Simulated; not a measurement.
Computed results, one entry a study.

## Localised basis functions on (11,0) carbon nanotube bundle (176 atoms)

The cell holds 176 atoms: 176 C. Its edges and angles: a = 11.913 Å, b = 11.913 Å, c = 17.043 Å, α = 90.0°, β = 90.0°, γ = 120.0°. It derives from C (graphene). graphene sheet (a = 2.46 A) rolled into an (11,0) tube of diameter 8.61 A, 4 periods, hexagonal bundle with 3.3 A between walls; then minimised and run for 3 ps at 600 K (NVT) with a classical potential, last frame taken. The structure's axis is c.

```
method                                           : Kohn-Sham DFT, PBE+D3(BJ), PAW (set soft_2), plane waves (and 2 further levels or steps)
program                                          : unnamed code
settings of one run                              : cutoff 420 eV, 1×1×1 k-mesh, Fermi-Dirac occupations, smearing width 0.05 eV
cost                                             : 6 runs, 6.1 min in all on 4 threads of Intel Xeon 6975P-C (Granite Rapids), shared host (the runs of this entry)
notes                                            : One k-point samples the zone, so gaps and level spacings can miss the band edges. The program’s warnings: xc potential rough in thin density. Only the Γ point is sampled, in a cell whose shortest periodic width is 10 Å.
free energy per atom                             : -250.8555 eV/atom
density                                          : 1.676 g/cm³
pressure                                         : 4.774 GPa
r.m.s. force component                           : 1.516 eV/Å
spacing of highest filled and lowest empty level : 0.502 eV
wall time of the 6 DFT runs                      : 6.1 min
```

Against plane waves at 420 eV, the forces differ by 0.93 meV/Å (0.061 %) with support functions medium. At 176 atoms the fastest of the runs at a preset level, support functions low, takes roughly 4.2 times the time of plane waves (whose run also made extra analyses, so the like-for-like ratio is larger), in 13 SCF cycles against 11.

[Logs are printed without paths, hosts, clocks, repeated set-up lines and the standing remarks that a program may print on its own settings, such as how far it seeks lower states.]

[Hosts, paths, dates, database ids (printed as entryN), source tags and the programs' standing remarks are cut or masked in the printed files.]
